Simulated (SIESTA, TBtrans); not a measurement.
# Transport through 1 layer of CaO(001) between Li(100) leads, first of a series, part 4 of 4

Aim: the trend of the conductance over a series that starts from 1 layer of CaO(001) between Li(100) leads. The current runs along the third cell vector; the first and last atoms are layers of the leads.

SIESTA 5.4.2 and TBtrans 5.4.2; PBE, numerical atomic orbitals (DZP), PseudoDojo norm-conserving files converted to PSML; Green functions with half-infinite leads (the session's first sound run).

So far, transmission at the Fermi level: step 4 (T(E) at 0 V, 15 atoms, case layers 1) 0.209; step 8 (19 atoms, case layers 3) 0.00535; step 10 (20 atoms, case layers 4) 0.00124; step 12 (23 atoms, case layers 5) 3.3e-4; step 14 (24 atoms, case layers 6) 9.4e-5.

### Step 15. The junction at zero bias, 27 atoms, case layers 7

This step: PBE, numerical atomic orbitals (DZP), PseudoDojo norm-conserving files converted to PSML; periodic run of the junction (SIESTA 5.4.2).

System of this step: 7 layers of CaO(001) between Li(100) leads. The cell holds 27 atoms: 13 Li, 7 O and 7 Ca. Its edges and angles: a = 3.440 Å, b = 3.440 Å, c = 39.160 Å, α = 90.0°, β = 90.0°, γ = 90.0°. Regions: left electrode layer, 4 atoms (4 Li); scattering region, 19 atoms (5 Li, 7 O and 7 Ca); right electrode layer, 4 atoms (4 Li). The structure's axis is c.

Changed here: layers 7.

The input, DEV.fdf:

```
SystemLabel DEV
NumberOfAtoms 27
NumberOfSpecies 3
%block ChemicalSpeciesLabel
  1 3 Li
  2 8 O
  3 20 Ca
%endblock ChemicalSpeciesLabel
LatticeConstant 1.0 Ang
%block LatticeVectors
  3.440000 0.000000 0.000000
  0.000000 3.440000 0.000000
  0.000000 0.000000 39.160000
%endblock LatticeVectors
AtomicCoordinatesFormat Ang
%block AtomicCoordinatesAndAtomicSpecies
  0.000000 0.000000 0.860000 1
  1.720000 1.720000 2.580000 1
  0.000000 0.000000 4.300000 1
  1.720000 1.720000 6.020000 1
  0.000000 0.000000 7.740000 1
  1.720000 1.720000 9.460000 1
  1.720000 1.720000 11.460000 2
  0.000000 0.000000 11.460000 3
  0.000000 0.000000 13.880000 2
  1.720000 1.720000 13.880000 3
  1.720000 1.720000 16.300000 2
  0.000000 0.000000 16.300000 3
  0.000000 0.000000 18.720000 2
  1.720000 1.720000 18.720000 3
  1.720000 1.720000 21.140000 2
  0.000000 0.000000 21.140000 3
  0.000000 0.000000 23.560000 2
  1.720000 1.720000 23.560000 3
  1.720000 1.720000 25.980000 2
  0.000000 0.000000 25.980000 3
  1.720000 1.720000 27.980000 1
  0.000000 0.000000 29.700000 1
  1.720000 1.720000 31.420000 1
  0.000000 0.000000 33.140000 1
  1.720000 1.720000 34.860000 1
  0.000000 0.000000 36.580000 1
  1.720000 1.720000 38.300000 1
%endblock AtomicCoordinatesAndAtomicSpecies
XC.Functional GGA
XC.Authors PBE
PAO.BasisSize DZP
PAO.EnergyShift 0.01 Ry
PAO.SplitNorm 0.15
Mesh.Cutoff 300 Ry
ElectronicTemperature 300 K
Spin non-polarized
MaxSCFIterations 200
SCF.MustConverge true
SCF.DM.Tolerance 0.0001
SCF.H.Tolerance 0.001 eV
SCF.Mixer.Method Pulay
SCF.Mixer.Weight 0.05
SCF.Mixer.History 10
WriteMullikenPop 1
PAO.Polarization.NonPerturbative true
%block kgrid.MonkhorstPack
  8 0 0 0.0
  0 8 0 0.0
  0 0 2 0.0
%endblock kgrid.MonkhorstPack
%block TS.Elecs
  Left
  Right
%endblock TS.Elecs
%block TS.Elec.Left
  HS ELEC.TSHS
  DM-init bulk
  chemical-potential Left
  semi-inf-direction -A3
  electrode-position 1
  bulk true
  Eta 0.0001 eV
  Out-of-core true
  tbt.Out-of-core false
%endblock TS.Elec.Left
%block TS.Elec.Right
  HS ELEC.TSHS
  DM-init bulk
  chemical-potential Right
  semi-inf-direction +A3
  electrode-position end -1
  bulk true
  Eta 0.0001 eV
  Out-of-core true
  tbt.Out-of-core false
%endblock TS.Elec.Right
%block TS.ChemPots
  Left
  Right
%endblock TS.ChemPots
%block TS.ChemPot.Left
  mu V/2
  contour.eq
    begin
      C-Left
      T-Left
    end
%endblock TS.ChemPot.Left
%block TS.Contour.C-Left
  part circle
  from -70.0 eV + V/2 to -10 kT + V/2
  points 40
  method g-legendre
%endblock TS.Contour.C-Left
%block TS.Contour.T-Left
  part tail
  from prev to inf
  points 10
  method g-fermi
%endblock TS.Contour.T-Left
%block TS.ChemPot.Right
  mu -V/2
  contour.eq
    begin
      C-Right
      T-Right
    end
%endblock TS.ChemPot.Right
%block TS.Contour.C-Right
  part circle
  from -70.0 eV - V/2 to -10 kT - V/2
  points 40
  method g-legendre
%endblock TS.Contour.C-Right
%block TS.Contour.T-Right
  part tail
  from prev to inf
  points 10
  method g-fermi
%endblock TS.Contour.T-Right
TS.Elecs.Neglect.Principal true
TS.Contours.Eq.Pole 2.5 eV
%block TS.Contours.nEq
  neq
%endblock TS.Contours.nEq
%block TS.Contour.nEq.neq
  part line
  from -|V|/2 - 5 kT to |V|/2 + 5 kT
  delta 0.02 eV
  method mid-rule
%endblock TS.Contour.nEq.neq
Diag.ParallelOverK true
SaveElectrostaticPotential true
DM.UseSaveDM true
SolutionMethod diagon
TS.HS.Save true
```

On the command line:

```bash
OMP_NUM_THREADS=1 mpirun -n 4 siesta DEV.fdf > s6.scf0.out
```

Output:

```text
[...]
initatomlists: Number of atoms, orbitals, and projectors:     27   232   321
siesta: k-grid: Number of k-points = 77
Attempting to read DM from file... Failed...
InitMesh: MESH = 36 x 36 x 432 = 559872
[...]
iscf     Eharris(eV)        E_KS(eV)     FreeEng(eV)     dDmax    Ef(eV) dHmax(eV)
[...]
scf:   16   -13078.215429   -13078.215422   -13078.233780  0.000364 -5.467580  0.004143
   scf:   17   -13078.215423   -13078.215422   -13078.233781  0.000042 -5.467514  0.003779
   scf:   18   -13078.215425   -13078.215424   -13078.233784  0.000378 -5.466968  0.005306
   scf:   19   -13078.215421   -13078.215423   -13078.233785  0.000014 -5.466921  0.000985
[...]
SCF Convergence by DM+H criterion
max |DM_out - DM_in|         :     0.0000143635
max |H_out - H_in|      (eV) :     0.0009845400
SCF cycle converged after 19 iterations
siesta:         Total =  -13078.215423
siesta:         Fermi =      -5.466921
Job completed
```

It took 40 s on 4 MPI ranks of Arm Neoverse V2, shared host; peak memory 1.1 GiB.

Counted from each run's Fermi level, the end layer's on-site energies lie 4.5e-4 eV from those of the bulk electrode, a small step on average.

### Step 16. T(E) at 0 V, 27 atoms, case layers 7

This step: PBE, numerical atomic orbitals (DZP), PseudoDojo norm-conserving files converted to PSML; Hamiltonian of the periodic cell between leads' self-energies (TBtrans 5.4.2).

The input, TBT.fdf:

```
TS.Voltage 0 eV
TBT.HS DEV.TSHS
%block TBT.k
  14 0 0 0.0
  0 14 0 0.0
  0 0 1 0.0
%endblock TBT.k
%block TBT.Contour.line
  from -1.02 eV to 1.02 eV
  delta 0.04 eV
  method mid-rule
%endblock TBT.Contour.line
TBT.T.Bulk true
TBT.DOS.Gf true
TBT.T.Eig 0
TBT.Elecs.Eta 0.0001 eV
%include DEV.fdf
```

On the command line:

```bash
OMP_NUM_THREADS=1 mpirun -n 4 tbtrans TBT.fdf > s6.tbt0.out
```

Output:

```text
[set-up: chosen lines alone; mixer, timer, moment and ruler lines and repeats of a warning are left out throughout]
                           *  WELCOME TO TBtrans  *
reinit: Reading from file TBT.fdf
reinit: System Label: DEV
tbt: Number of transport k-points = 100
tbt: Electronic temperature (reference)             =  300.0000 K
tbt: No applied bias
tbt:           >> Electrodes <<
tbt: >> Left
tbt:   Chemical shift                               =    0.000000 eV
tbt:   Electronic temperature                       =  300.000000 K
[...]
Overlap          :  S(23,2357)|@R=2 = -0.655E-05
 Right principal cell is extending out with 64 elements:
    Atom 1 connects with atom 4
    Orbital 5 connects with orbital 23
    Hamiltonian value: |H(5,3551)|@R=-2 =  0.223E-02 eV
    Overlap          :  S(5,3551)|@R=-2 = -0.655E-05
Region (19): [A]-device
  [ 5 -- 23 ]
  [ 1 -- 4 ]
  [ 24 -- 27 ]
  [ 20 -- 23 ]
Region (4): [TRI] device region
tbt: [memory] sum of electrode and sparse: 3.681 MB
tbt: Estimated file size of DEV.TBT.nc: 4.580 MB
[...]
Currents (ensure entire Fermi function window):
Left -> Right, V [V] / I [A]:  0.00000     V /  0.00000     A
Left -> Right, V [V] / P [W]:  0.00000     V /  0.00000     W
```

The job ended after 8.9 s (4 MPI ranks; peak memory 0.22 GiB).

One spin. Transmission against energy, zero at the Fermi level:

```
energy (eV)  transmission
     -1.000        6.2e-6
     -0.960        6.3e-6
     -0.880        6.6e-6
     -0.840        6.7e-6
     -0.800        6.9e-6
     -0.720        7.4e-6
     -0.680        7.7e-6
     -0.640        8.0e-6
     -0.560        8.7e-6
     -0.520        9.1e-6
     -0.440        1.0e-5
     -0.400        1.1e-5
     -0.360        1.2e-5
     -0.280        1.3e-5
     -0.240        1.4e-5
     -0.200        1.6e-5
     -0.120        1.8e-5
     -0.080        2.0e-5
     -0.040        2.2e-5
      0.000        2.5e-5
      0.040        2.8e-5
      0.080        3.1e-5
      0.120        3.5e-5
      0.200        4.6e-5
      0.240        5.3e-5
      0.280        6.1e-5
      0.360        8.5e-5
      0.400        1.0e-4
      0.440        1.2e-4
      0.520        1.8e-4
      0.560        2.3e-4
      0.640        3.8e-4
      0.680        5.1e-4
      0.720        7.0e-4
      0.800       0.00141
      0.840       0.00212
      0.880       0.00325
      0.960       0.00714
      1.000       0.00931
```

The conductance is 2.5e-5 G0, 1.2e-4 times that of the case layers 1. The thermopower is negative, since T(E) rises through the Fermi level. By hand: Mott's formula S = −(π²k²T/3e) d ln T/dE has the factor 7.33 µV/K × eV at 300 K; T(−0.05 eV) = 2.19e-5 and T(+0.05 eV) = 2.86e-5 give a slope of 2.67 per eV and S ≈ -19.6 µV/K, against -19.9 from the full integral. Per area that is a resistance of 60.7 Ω µm².

### Step 17. Comparing the runs

Results by setting:

| case | conductance (G₀) | thermopower (μV/K) |
| --- | --- | --- |
| layers 1 | 0.2083 | -5.239 |
| layers 2 | 0.02587 | -3.579 |
| layers 3 | 0.005357 | -4.926 |
| layers 4 | 0.001244 | -7.974 |
| layers 5 | 3.28e-4 | -11.44 |
| layers 6 | 9.47e-5 | -16.10 |
| layers 7 | 2.51e-5 | -19.90 |

The runs together. The transmission by energy, zero at the Fermi level:

```
energy (eV)  layers 1  layers 2  layers 3  layers 5  layers 6  layers 7
     -1.000    0.0947    0.0175   0.00368    1.4e-4    2.9e-5    6.2e-6
     -0.920     0.102    0.0180   0.00377    1.5e-4    3.0e-5    6.5e-6
     -0.840     0.107    0.0184   0.00382    1.5e-4    3.2e-5    6.7e-6
     -0.760     0.114    0.0189   0.00388    1.6e-4    3.3e-5    7.1e-6
     -0.680     0.121    0.0194   0.00396    1.6e-4    3.6e-5    7.7e-6
     -0.600     0.126    0.0200   0.00405    1.7e-4    3.8e-5    8.3e-6
     -0.520     0.131    0.0206   0.00415    1.8e-4    4.1e-5    9.1e-6
     -0.440     0.137    0.0212   0.00426    1.9e-4    4.5e-5    1.0e-5
     -0.360     0.150    0.0219   0.00440    2.1e-4    5.0e-5    1.2e-5
     -0.280     0.162    0.0227   0.00455    2.3e-4    5.6e-5    1.3e-5
     -0.200     0.177    0.0235   0.00473    2.5e-4    6.4e-5    1.6e-5
     -0.120     0.189    0.0244   0.00495    2.7e-4    7.4e-5    1.8e-5
     -0.040     0.203    0.0254   0.00521    3.1e-4    8.6e-5    2.2e-5
      0.000     0.209    0.0259   0.00535    3.3e-4    9.4e-5    2.5e-5
      0.040     0.215    0.0264   0.00550    3.5e-4    1.0e-4    2.8e-5
      0.120     0.224    0.0274   0.00581    4.0e-4    1.2e-4    3.5e-5
      0.200     0.239    0.0287   0.00620    4.6e-4    1.5e-4    4.6e-5
      0.280     0.245    0.0301   0.00662    5.5e-4    2.0e-4    6.1e-5
      0.360     0.245    0.0315   0.00709    6.6e-4    2.5e-4    8.5e-5
      0.400     0.253    0.0323   0.00732    7.3e-4    2.9e-4    1.0e-4
      0.440     0.241    0.0330   0.00753    8.1e-4    3.4e-4    1.2e-4
      0.520     0.213    0.0347   0.00803   0.00101    4.8e-4    1.8e-4
      0.600     0.231    0.0364   0.00875   0.00130    6.9e-4    3.0e-4
      0.640     0.236    0.0373   0.00911   0.00149    8.5e-4    3.8e-4
      0.680     0.222    0.0381   0.00953   0.00171   0.00107    5.1e-4
      0.760     0.243    0.0398    0.0106   0.00234   0.00175    9.8e-4
      0.840     0.261    0.0418    0.0122   0.00330   0.00307   0.00212
      0.920     0.222    0.0435    0.0131   0.00484   0.00569   0.00497
      1.000     0.222    0.0455    0.0148   0.00731    0.0102   0.00931
```

### Step 18. Trend over the series

This step: conductance over a series of junctions (SIESTA post-processed).

The members are gathered to read the trend.

Conductance against layers:

```csv
layers,"conductance (G0 = 2e²/h, a cell)"
1.00,0.208
2.00,0.0259
3.00,0.00536
4.00,0.00124
5.00,3.3e-4
6.00,9.5e-5
7.00,2.5e-5
```

### Step 19. Summary of results

```yaml
conductance_layers_1: 0.208 G₀
conductance_layers_7: 2.5e-5 G₀
```

What this shows: The conductance goes from 0.208 to 2.5e-5 G0 as the number of layers goes from 1 to 7, falling at every step. Past the first member it decays as exp(−βx) with β = 1.37 per layer. By hand from the second and last members: ln(0.0259 / 2.5e-5) / (7 − 2) = 1.39. In the case layers 1 the junction passes 17 % of what the lead's channels allow. The geometry stands as built, unrelaxed. The transverse mesh and the energy step were not refined, so the conductance is not shown to be converged. The barrier is strained to the lead's lattice, with one termination and registry; semilocal functionals give it too small a gap. Of the session's 25 records, 9 are not shown: repeated electrode runs and relaxations, cycles of the same form as earlier ones, some side tests of settings, or summaries that rest on unsound runs.

[Logs are printed without paths, hosts, clocks, repeated set-up lines and the standing remarks that a program may print on its own settings, such as how far it seeks lower states.]

[Hosts, paths, dates, database ids (printed as entryN), source tags and the programs' standing remarks are cut or masked in the printed files.]

[The hand estimate by Mott's formula is printed only where it lies within 25 % of the full integral.]
